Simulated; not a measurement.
# Simulated STM of Pt(110)-(2x1)-Fe surface alloy, part 2 of 3

Aim: Tersoff-Hamann images and vacuum spectra of Pt(110)-(2x1)-Fe surface alloy.

Plane-wave DFT, LDA, built-in PAW (the session's first sound run).

So far, work function, upper face (eV): step 2 (relaxing the slab) 5.00.

## Step 3: Band densities for the images

This step: plane-wave DFT, LDA, built-in PAW; Tersoff-Hamann images.

In the Tersoff-Hamann model the current follows the density of the states between the Fermi level and the bias, at the tip's place. That density is a faint tail, so the mesh is dense, empty bands are added and converged tightly, and narrow windows give the spectrum.

input.yaml

```yaml
crystal:
  lattice:
    - [3.92, 0.0, 0.0]
    - [0.0, 5.5437171645, 0.0]
    - [0.0, 0.0, 22.8437171645]
  atoms:
    - { symbol: Pt, position: [0.0, 0.0, 0.3720935581] }
    - { symbol: Pt, position: [0.0, 0.5, 0.3720935581] }
    - { symbol: Pt, position: [0.5, 0.25, 0.4327636006] }
    - { symbol: Pt, position: [0.5, 0.75, 0.4327636006] }
    - { symbol: Pt, position: [0.0, 0.0, 0.4884225] }
    - { symbol: Pt, position: [0.0, 0.5, 0.4916984573] }
    - { symbol: Pt, position: [0.5, 0.2575426294, 0.558712971] }
    - { symbol: Pt, position: [0.5, 0.7424573706, 0.558712971] }
    - { symbol: Pt, position: [0.0, 0.0, 0.602637163] }
    - { symbol: Fe, position: [0.0, 0.5, 0.5993079745], spin: 3.0 }
magnetization:
  spin_polarized: true
kpoints:
  mp_grid: { grid: [16, 12, 1] }
hamiltonian:
  xc: lda
scf:
  occupations: { method: fermi_dirac, width: 0.05 }
  convergence: { dr2_threshold: 1.0e-09 }
  n_extra_bands: 22
efield:
  axis: 3
  dipole_correction: true
  ramp_position: 0.97
  ramp_width: 0.06
output:
  band_densities:
    - { e_range: [-0.3, 0] }
    - { e_range: [-1.0, 0] }
    - { e_range: [-2.0, 0] }
    - { e_range: [0, 0.3] }
    - { e_range: [0, 1.0] }
    - { e_range: [0, 2.0] }
    - { e_range: [-2.0, -1.8] }
    - { e_range: [-1.8, -1.6] }
    - { e_range: [-1.6, -1.4] }
    - { e_range: [-1.4, -1.2] }
    - { e_range: [-1.2, -1.0] }
    - { e_range: [-1.0, -0.8] }
    - { e_range: [-0.8, -0.6] }
    - { e_range: [-0.6, -0.4] }
    - { e_range: [-0.4, -0.2] }
    - { e_range: [-0.2, 0.0] }
    - { e_range: [0.0, 0.2] }
    - { e_range: [0.2, 0.4] }
    - { e_range: [0.4, 0.6] }
    - { e_range: [0.6, 0.8] }
    - { e_range: [0.8, 1.0] }
    - { e_range: [1.0, 1.2] }
    - { e_range: [1.2, 1.4] }
    - { e_range: [1.4, 1.6] }
    - { e_range: [1.6, 1.8] }
    - { e_range: [1.8, 2.0] }
  band_residual_tolerance: 0.0001
  dos: { projected: true, e_range: [-5, 4] }
  write_potential: true
  write_density: true
  volumetric_format: npy
```

Run with:

```sh
$ dft run input.yaml --threads 4 --pin off --max-ram 6144MiB --backend cpu --events-out ev --progress --plain --runs-dir out
```

Numbers of over 12 decimals in the logs are rounded to 6 here.

Log:

```text
[...]
Crystal: 10 atoms, lattice volume = 496.425 Å³
Basis set: ecut = 420 eV, 9743 PW (Γ)
Bands: 111, of which v1, the nominal top of the filled ones, is band 89 counted from 1 (88 counted from 0)
Symmetry: 4 space group operations
k-points: 63 of 192
[...]
Starting moments: Σ|m| = 3 μB on 1 of 10 sites
[...]
SCF iter   1: F=—  HF=-114622.055881 eV  |F-HF|=—  |Δ(HF+E_count)|=         —  Δρ=3.04e-2 (↑2.75e-2 ↓3.04e-2)  dr2=1.78e1  dr2_m=4.03e-1  M=3.952 μB ∫|m|=4.076 μB  β_m=0.95  ethr=3.10e-3  p=-0.000 e·Å  D=-1.87e-6 V/Å  ΔV_dip=0.00 eV  dr2_dipole=1.60e-1  V_vac-E_F(+/−)=5.05/5.05 eV  ⟨swp⟩=7.8  Hψ=60754  notcnv=0  defer=325
[...]
SCF iter  20: F=-114618.502473 eV  HF=-114618.502473 eV  |F-HF|=0.00e0  |Δ(HF+E_count)|=   4.20e-8  Δρ=8.52e-8 (↑8.52e-8 ↓7.34e-8)  dr2=1.32e-10  dr2_m=6.39e-12  M=4.655 μB ∫|m|=4.780 μB  ethr=1.00e-12  p=0.072 e·Å  D=2.61e-2 V/Å  ΔV_dip=-0.60 eV  dr2_dipole=4.18e-14  V_vac-E_F(+/−)=4.96/5.56 eV  ⟨swp⟩=6.0  Hψ=41071  notcnv=0
SCF 1 converged in 20 iterations: F = -114618.502473 eV  dr2 = 1.32e-10
[...]
WARN: The input density's exchange-correlation potential varies sharply where the density is thin. Do not read a vacuum level from v_tot or v_xc, or from such a field of the output density. On a cell that repeats whose density bears no net charge and no dipole along the vacuum's axis use v_es (v_loc + v_h of the components); under efield.dipole_correction with no amplitude use v_es + v_field, which holds any external [...]
SCF converged after 20 iterations
Magnetization: 4.6549 μB (91.3275 up, 86.6725 down)
Absolute magnetization: 4.7813 μB (∫|ρ↑−ρ↓|, with the PAW one-centre terms)
[...]
Per-site moments (μB) at R_I (Å): [(0.064368, 1.096171), (0.043473, 1.127041), (0.054246, 1.120528), (0.054246, 1.120528), (0.083863, 1.076249), (0.222768, 1.014008), (0.256441, 1.052336), (0.256441, 1.052336), (0.232724, 1.076249), (3.157791, 1.014008)]
Free energy (F): -114618.502473 eV
[...]
Internal energy: -114618.371002 eV  (E = F + TS)
E sigma→0 (E₀):  -114618.436737 eV
Entropy (-TS):   -0.131472 eV (-13.147 meV/atom)
Fermi energy:    3.022578 eV
Dipole field:    D = 0.026140 V/Å  (p = 0.071713 e·Å, saw-weighted, corrected)
Work function:   Φ+ = 4.9610 eV   Φ− = 5.5582 eV
[...]
--- Band table (eV; the first three rows and the last of 126) ---
  k-point 0 ↑: bands = [... 85 lower, 2.5955, 2.7726, 2.8793, 2.8929, 2.9964, 3.0504, 3.3677, 3.5213, ... 18 higher]
  k-point 1 ↑: bands = [... 85 lower, 2.5752, 2.7484, 2.8777, 2.9586, 2.9832, 3.0071, 3.3030, 3.4778, ... 18 higher]
  k-point 2 ↑: bands = [... 85 lower, 2.4991, 2.6469, 2.8563, 2.8979, 3.0217, 3.0547, 3.1122, 3.3353, ... 18 higher]
  k-point 62 ↓: bands = [... 85 lower, 2.5828, 2.6981, 2.9381, 3.0677, 3.4880, 3.5055, 3.6513, 3.7824, ... 18 higher]
--- Band densities, each state counted as filled ---
  window                                       electrons  max residual (eV)  cut levels
  e_range: [-0.3, 0]                 2.442708 + 1.968750             1.9e-6           0
  e_range: [-1, 0]                   8.505208 + 7.145833             2.4e-6           0
  e_range: [-2, 0]                 16.281250 + 15.244792             2.7e-6           0
  e_range: [0, 0.3]                  1.968750 + 2.255208             7.3e-6           0
  e_range: [0, 1]                    3.244792 + 7.145833             4.2e-5           0
  e_range: [0, 2]                    4.796875 + 9.072917             4.8e-5           0
  e_range: [-2, -1.8]                1.500000 + 1.546875             2.5e-6           0
  e_range: [-1.8, -1.6]              1.588542 + 1.411458             2.7e-6           0
  e_range: [-1.6, -1.4]              1.796875 + 2.125000             2.6e-6           0
  e_range: [-1.4, -1.2]              1.630208 + 1.567708             2.2e-6           0
  e_range: [-1.2, -1]                1.260417 + 1.447917             2.7e-6           0
  e_range: [-1, -0.8]                1.583333 + 1.489583             2.4e-6           0
  e_range: [-0.8, -0.6]              1.890625 + 1.421875             2.2e-6           0
  e_range: [-0.6, -0.4]              1.880208 + 1.593750             2.3e-6           0
  e_range: [-0.4, -0.2]              1.369792 + 1.307292             2.0e-6           0
  e_range: [-0.2, 0]                 1.781250 + 1.333333             1.9e-6           0
  e_range: [0, 0.2]                  1.609375 + 1.640625             5.6e-6           0
  e_range: [0.2, 0.4]                0.588542 + 1.354167             7.3e-6           0
  e_range: [0.4, 0.6]                0.432292 + 1.468750             3.6e-5           0
  e_range: [0.6, 0.8]                0.265625 + 1.875000             4.2e-5           0
  e_range: [0.8, 1]                  0.348958 + 0.807292             3.6e-5           0
  e_range: [1, 1.2]                  0.302083 + 0.640625             4.6e-5           0
  e_range: [1.2, 1.4]                0.270833 + 0.250000             4.3e-5           0
  e_range: [1.4, 1.6]                0.281250 + 0.364583             3.6e-5           0
  e_range: [1.6, 1.8]                0.281250 + 0.208333             3.5e-5           0
  e_range: [1.8, 2]                  0.416667 + 0.463542             4.8e-5           0
```

It took 8.6 min on 4 threads of Arm Neoverse V1, shared host; peak memory 4.3 GiB; 34 min of CPU time.

This step gave:

| Item | Value |
| --- | --- |
| energy at zero smearing | -114618.4367 eV |
| total moment | 4.655 μB |
| work function, upper face | 4.961 eV |
| work function, lower face | 5.558 eV |
| dipole along the normal | 0.07171 e·Å |
| decay constant at -0.3 V | 1.201 Å⁻¹ |
| decay constant at -1 V | 1.247 Å⁻¹ |
| decay constant at -2 V | 1.301 Å⁻¹ |
| decay constant at +0.3 V | 1.156 Å⁻¹ |
| decay constant at +1 V | 1.150 Å⁻¹ |
| decay constant at +2 V | 1.043 Å⁻¹ |
| step between the vacuum levels | -0.5971 eV |

Tip height over the top atom over a1 and a2. Constant current at the density 2.018e-05 e/Å^3, sample bias +0.3 V, tip polarisation 0.4 along the up spin.

Ten even steps from '0' (3.74 Å) to '9' (4.21 Å):
```
999998877666555566677889999
999988777665555556677788999
888887766555444455566778888
777776665544333344556667777
666665554433322333445556666
555554443322222222334445555
444444332211111111223344444
444333222110000001122233344
333332211100000000111223333
333322211100000000111222333
333332211100000000111223333
444333222110000001122233344
444444332211111111223344444
555554443322222222334445555
666665554433322333445556666
777776665544333344556667777
888887766555444455566778888
999988777665555556677788999
999998877666555566677889999
999998887766555566778889999
```
Columns: a1 from 0 to 0.963; rows upwards: a2 from 0 to 0.95.

Tip height over the top atom over a1 and a2. Constant current at the density 2.234e-03 e/Å^3, sample bias +2 V, tip polarisation 0.4 along the up spin.

Ten even steps from '_' (2.14 Å) to '@' (2.77 Å):
```
@@@@@@@@%%%%##****++==--::::::::--==++****##%%%%@@@@@@
@@@@@@%%%%####**++==----::::::::----==++**####%%%%@@@@
%%%%%%%%####**++====--::........::--====++**####%%%%%%
########****++====--::....____....::--====++****######
######****++++==--::....________....::--==++++****####
********++++====--::..____________..::--====++++******
**********++====--::....________....::--====++********
####******++++==--::::..________..::::--==++++******##
######****++++==----::....____....::----==++++****####
######******++==----::....____....::----==++******####
######****++++==----::....____....::----==++++****####
####******++++==--::::..________..::::--==++++******##
**********++====--::....________....::--====++********
********++++====--::..____________..::--====++++******
######****++++==--::....________....::--==++++****####
########****++====--::....____....::--====++****######
%%%%%%%%####**++====--::........::--====++**####%%%%%%
@@@@@@%%%%####**++==----::::::::----==++**####%%%%@@@@
@@@@@@@@%%%%##****++==--::::::::--==++****##%%%%@@@@@@
@@@@@@@@@@%%####**++==----::::----==++**####%%@@@@@@@@
```
Columns: a1 from 0 to 0.963; rows upwards: a2 from 0 to 0.95.

Tip height over the top atom over a1 and a2. Constant current at the density 1.051e-04 e/Å^3, sample bias +2 V.

Ten even steps from '_' (3.89 Å) to '@' (4.11 Å):
```
@@@@@@@@%%%%##**++====--::::::::--====++**##%%%%@@@@@@
@@@@@@%%%%##****++==----::::::::----==++****##%%%%@@@@
%%%%%%%%####**++==----::::....::::----==++**####%%%%%%
%%%%######**++====--::............::--====++**######%%
######****++++==--::....________....::--==++++****####
####****++++==----::..____________..::----==++++****##
********++++==--::::..____________..::::--==++++******
********++====--::....____________....::--====++******
********++====--::....____________....::--====++******
********++====--::....____________....::--====++******
********++====--::....____________....::--====++******
********++====--::....____________....::--====++******
********++++==--::::..____________..::::--==++++******
####****++++==----::..____________..::----==++++****##
######****++++==--::....________....::--==++++****####
%%%%######**++====--::............::--====++**######%%
%%%%%%%%####**++==----::::....::::----==++**####%%%%%%
@@@@@@%%%%##****++==----::::::::----==++****##%%%%@@@@
@@@@@@@@%%%%##**++====--::::::::--====++**##%%%%@@@@@@
@@@@@@@@%%%%##**++++==----::::----==++++**##%%%%@@@@@@
```
Columns: a1 from 0 to 0.963; rows upwards: a2 from 0 to 0.95.

Tip height over the top atom over a1 and a2. Constant current at the density 3.001e-04 e/Å^3, sample bias -0.3 V, tip polarisation 0.4 along the up spin.

Values in Å, 12 rows by 16 columns, each cell a mean:
```
2.84 2.82 2.78 2.71 2.62 2.51 2.38 2.29 2.26 2.32 2.44 2.55 2.66 2.75 2.80 2.83
2.76 2.74 2.70 2.63 2.53 2.42 2.30 2.21 2.18 2.24 2.35 2.47 2.57 2.66 2.72 2.75
2.64 2.62 2.58 2.51 2.42 2.31 2.19 2.10 2.08 2.13 2.24 2.35 2.46 2.54 2.60 2.63
2.53 2.51 2.47 2.40 2.31 2.21 2.10 2.03 2.01 2.05 2.15 2.25 2.35 2.44 2.49 2.52
2.50 2.48 2.44 2.37 2.28 2.19 2.08 2.01 1.99 2.03 2.12 2.22 2.32 2.40 2.46 2.49
2.49 2.48 2.44 2.37 2.28 2.18 2.08 2.01 1.99 2.03 2.12 2.22 2.32 2.40 2.45 2.49
2.49 2.48 2.44 2.37 2.28 2.18 2.08 2.01 1.99 2.03 2.12 2.22 2.32 2.40 2.45 2.49
2.51 2.50 2.45 2.38 2.30 2.20 2.09 2.02 2.00 2.04 2.13 2.24 2.33 2.42 2.47 2.51
2.59 2.57 2.53 2.45 2.36 2.26 2.14 2.06 2.04 2.09 2.19 2.30 2.40 2.49 2.54 2.58
2.72 2.70 2.66 2.58 2.49 2.38 2.26 2.17 2.15 2.20 2.31 2.43 2.53 2.62 2.68 2.71
2.81 2.80 2.76 2.68 2.59 2.48 2.36 2.26 2.24 2.29 2.41 2.53 2.63 2.72 2.77 2.81
2.86 2.84 2.80 2.73 2.64 2.53 2.41 2.31 2.28 2.34 2.46 2.58 2.68 2.77 2.82 2.85
```
Columns: a1 from 0 to 0.963; rows upwards: a2 from 0 to 0.95.

Density over a1 and a2. Constant height 4 Å over the top atom, sample bias +2 V.

Values in units of 1e-4 e/Å³, 12 rows by 16 columns, each cell a mean:
```
1.3 1.3 1.3 1.2 1.1 1.0 1.0 1.0 0.9 1.0 1.0 1.1 1.1 1.2 1.3 1.3
1.3 1.3 1.2 1.1 1.1 1.0 1.0 0.9 0.9 0.9 1.0 1.0 1.1 1.2 1.2 1.3
1.2 1.2 1.1 1.1 1.0 1.0 0.9 0.9 0.9 0.9 0.9 1.0 1.1 1.1 1.2 1.2
1.2 1.1 1.1 1.0 1.0 0.9 0.9 0.9 0.9 0.9 0.9 1.0 1.0 1.1 1.1 1.1
1.1 1.1 1.1 1.0 1.0 0.9 0.9 0.9 0.8 0.9 0.9 0.9 1.0 1.1 1.1 1.1
1.1 1.1 1.1 1.0 1.0 0.9 0.9 0.9 0.8 0.9 0.9 0.9 1.0 1.1 1.1 1.1
1.1 1.1 1.1 1.0 1.0 0.9 0.9 0.9 0.8 0.9 0.9 0.9 1.0 1.1 1.1 1.1
1.1 1.1 1.1 1.0 1.0 0.9 0.9 0.9 0.9 0.9 0.9 1.0 1.0 1.1 1.1 1.1
1.2 1.2 1.1 1.1 1.0 0.9 0.9 0.9 0.9 0.9 0.9 1.0 1.0 1.1 1.1 1.2
1.2 1.2 1.2 1.1 1.1 1.0 0.9 0.9 0.9 0.9 1.0 1.0 1.1 1.2 1.2 1.2
1.3 1.3 1.2 1.2 1.1 1.0 1.0 0.9 0.9 1.0 1.0 1.1 1.1 1.2 1.3 1.3
1.3 1.3 1.3 1.2 1.1 1.1 1.0 1.0 1.0 1.0 1.0 1.1 1.2 1.2 1.3 1.3
```
Columns: a1 from 0 to 0.963; rows upwards: a2 from 0 to 0.95.

Local density of states 4 A over the top atom against energy, zero at the Fermi level; values in e/(Å³ eV):

```csv
energy (eV),mean over the cell,over Fe (atom 10),over Pt (atom 9)
-1.90,5.8e-6,6.7e-6,6.7e-6
-1.70,6.6e-6,7.0e-6,9.0e-6
-1.50,1.3e-5,7.7e-6,2.2e-5
-1.30,1.1e-5,1.0e-5,1.6e-5
-1.10,8.8e-6,1.1e-5,1.2e-5
-0.90,8.3e-6,9.2e-6,1.2e-5
-0.70,8.1e-6,8.1e-6,9.7e-6
-0.50,7.7e-6,8.6e-6,8.6e-6
-0.30,6.2e-6,6.4e-6,9.8e-6
-0.10,3.2e-5,2.9e-5,5.5e-5
0.10,7.7e-5,6.1e-5,1.4e-4
0.30,5.3e-5,4.2e-5,8.7e-5
0.50,2.3e-5,2.4e-5,3.0e-5
0.70,4.7e-5,7.9e-5,4.0e-5
0.90,3.2e-5,4.1e-5,4.1e-5
1.10,2.7e-5,3.2e-5,3.6e-5
1.30,1.4e-5,2.0e-5,1.3e-5
1.50,2.5e-5,2.7e-5,3.5e-5
1.70,3.4e-5,3.7e-5,3.9e-5
1.90,1.9e-4,2.1e-4,2.2e-4
```

Table of spin polarisation of the vacuum states at 4 A by energy, zero at the Fermi level:

| energy (eV) | mean over the cell | over Fe (atom 10) | over Pt (atom 9) |
| --- | --- | --- | --- |
| -1.90 | -0.123 | -0.00161 | -0.235 |
| -1.70 | 0.100 | 0.238 | 0.0493 |
| -1.50 | -0.183 | 0.0127 | -0.199 |
| -1.30 | 0.463 | 0.599 | 0.454 |
| -1.10 | -0.127 | -0.0137 | -0.0633 |
| -0.90 | 0.119 | 0.271 | 0.235 |
| -0.70 | 0.283 | 0.323 | 0.256 |
| -0.50 | 0.405 | 0.507 | 0.398 |
| -0.30 | 0.295 | 0.594 | 0.288 |
| -0.10 | 0.685 | 0.824 | 0.551 |
| 0.10 | -0.170 | -0.110 | -0.210 |
| 0.30 | -0.341 | -0.209 | -0.398 |
| 0.50 | 0.212 | -0.0846 | 0.454 |
| 0.70 | -0.820 | -0.903 | -0.700 |
| 0.90 | -0.110 | -0.314 | 0.0204 |
| 1.10 | -0.175 | -0.423 | 0.0239 |
| 1.30 | -0.0313 | -0.206 | 0.205 |
| 1.50 | -0.0745 | -0.283 | 0.132 |
| 1.70 | 0.717 | 0.800 | 0.572 |
| 1.90 | 0.122 | 0.151 | 0.130 |

States from 0 to 0.3 eV. Planar mean of the window's density against height over the top atom:

| height over the top atom (Å) | planar mean of the window's density (e/Å³) |
| --- | --- |
| 1.50 | 0.00478 |
| 1.75 | 0.00305 |
| 2.00 | 0.00187 |
| 2.25 | 0.00112 |
| 2.50 | 6.6e-4 |
| 2.75 | 3.8e-4 |
| 3.00 | 2.2e-4 |
| 3.25 | 1.3e-4 |
| 3.50 | 7.1e-5 |
| 3.75 | 4.0e-5 |
| 4.00 | 2.2e-5 |
| 4.25 | 1.3e-5 |
| 4.50 | 7.0e-6 |
| 4.75 | 3.9e-6 |
| 5.00 | 2.2e-6 |
| 5.25 | 1.2e-6 |
| 5.50 | 6.7e-7 |
| 5.75 | 3.7e-7 |
| 6.00 | 2.1e-7 |
| 6.25 | 1.1e-7 |
| 6.50 | 6.4e-8 |
| 6.75 | 3.6e-8 |
| 7.00 | 2.0e-8 |
| 7.25 | 1.1e-8 |

Projected DOS per atom over height of the atomic layer and energy from the Fermi level. Layers: Pt2 Pt2 Pt2 Pt2 FePt from below.

Ten even steps from '0' (0.14 states/eV) to '9' (2.46 states/eV), each cell a mean:
```
00000
00000
00000
00000
00000
00000
00001
00115
11229
76624
87433
86366
85455
95566
83446
83456
54457
87666
76666
46466
47465
24453
```
Columns: height of the atomic layer (Å) from 8.5 to 13.7 (not evenly spaced); rows upwards: energy from the Fermi level (eV) from -4.97 to 3.92.

Site moment by atom:

```
atom  site moment (μB)
 Pt1              0.06
 Pt2              0.04
 Pt3              0.05
 Pt4              0.05
 Pt5              0.08
 Pt6              0.22
 Pt7              0.26
 Pt8              0.26
 Pt9              0.23
Fe10              3.16
```

Spin density in the cb plane at fractional x = 0.000, with atoms of Pt and Fe within 0.2 Å of it.

Values in e/Å³, 8 rows by 16 columns, each cell a mean:
```
0.0 0.0 0.0 0.0 0.0 0.0 0.0 0.0 0.1 0.0 0.0 0.0 0.0 0.0 0.0 0.0
0.0 0.0 0.0 0.0 0.0 0.0 0.0 0.0 0.0 0.0 0.0 0.0 0.0 0.0 0.0 0.0
0.0 0.0 0.0 0.0 0.0 0.0 0.0 0.0 0.2 0.1 0.0 0.0 0.0 0.0 0.0 0.0
0.0 0.0 0.0 0.0 0.0 0.1 0.1 0.0 3.1 0.5 0.0 0.0 0.0 0.0 0.0 0.0
0.0 0.0 0.0 0.0 0.0 0.1 0.1 0.0 1.8 0.3 0.0 0.0 0.0 0.0 0.0 0.0
0.0 0.0 0.0 0.0 0.0 0.0 0.0 0.0 0.1 0.0 0.0 0.0 0.0 0.0 0.0 0.0
0.0 0.0 0.0 0.0 0.0 0.0 0.0 0.0 0.0 0.0 0.0 0.0 0.0 0.0 0.0 0.0
0.0 0.0 0.0 0.0 0.0 0.0 0.0 0.0 0.1 0.1 0.0 0.0 0.0 0.0 0.0 0.0
```
Columns run along c (16.0 Å, from fractional 0.23 to 0.93 of the cell), rows up along b (5.5 Å). Atoms in or near the plane, at fractional coordinates: Pt at (0.37, 0.00), Pt at (0.37, 0.50), Pt at (0.49, 0.00), Pt at (0.49, 0.50), Pt at (0.60, 0.00), Fe at (0.60, 0.50).

[end of part 2 of 3]

[Logs are printed without paths, hosts, clocks, repeated set-up lines and the standing remarks that a program may print on its own settings, such as how far it seeks lower states.]

[Hosts, paths, dates, database ids (printed as entryN), source tags and the programs' standing remarks are cut or masked in the printed files.]
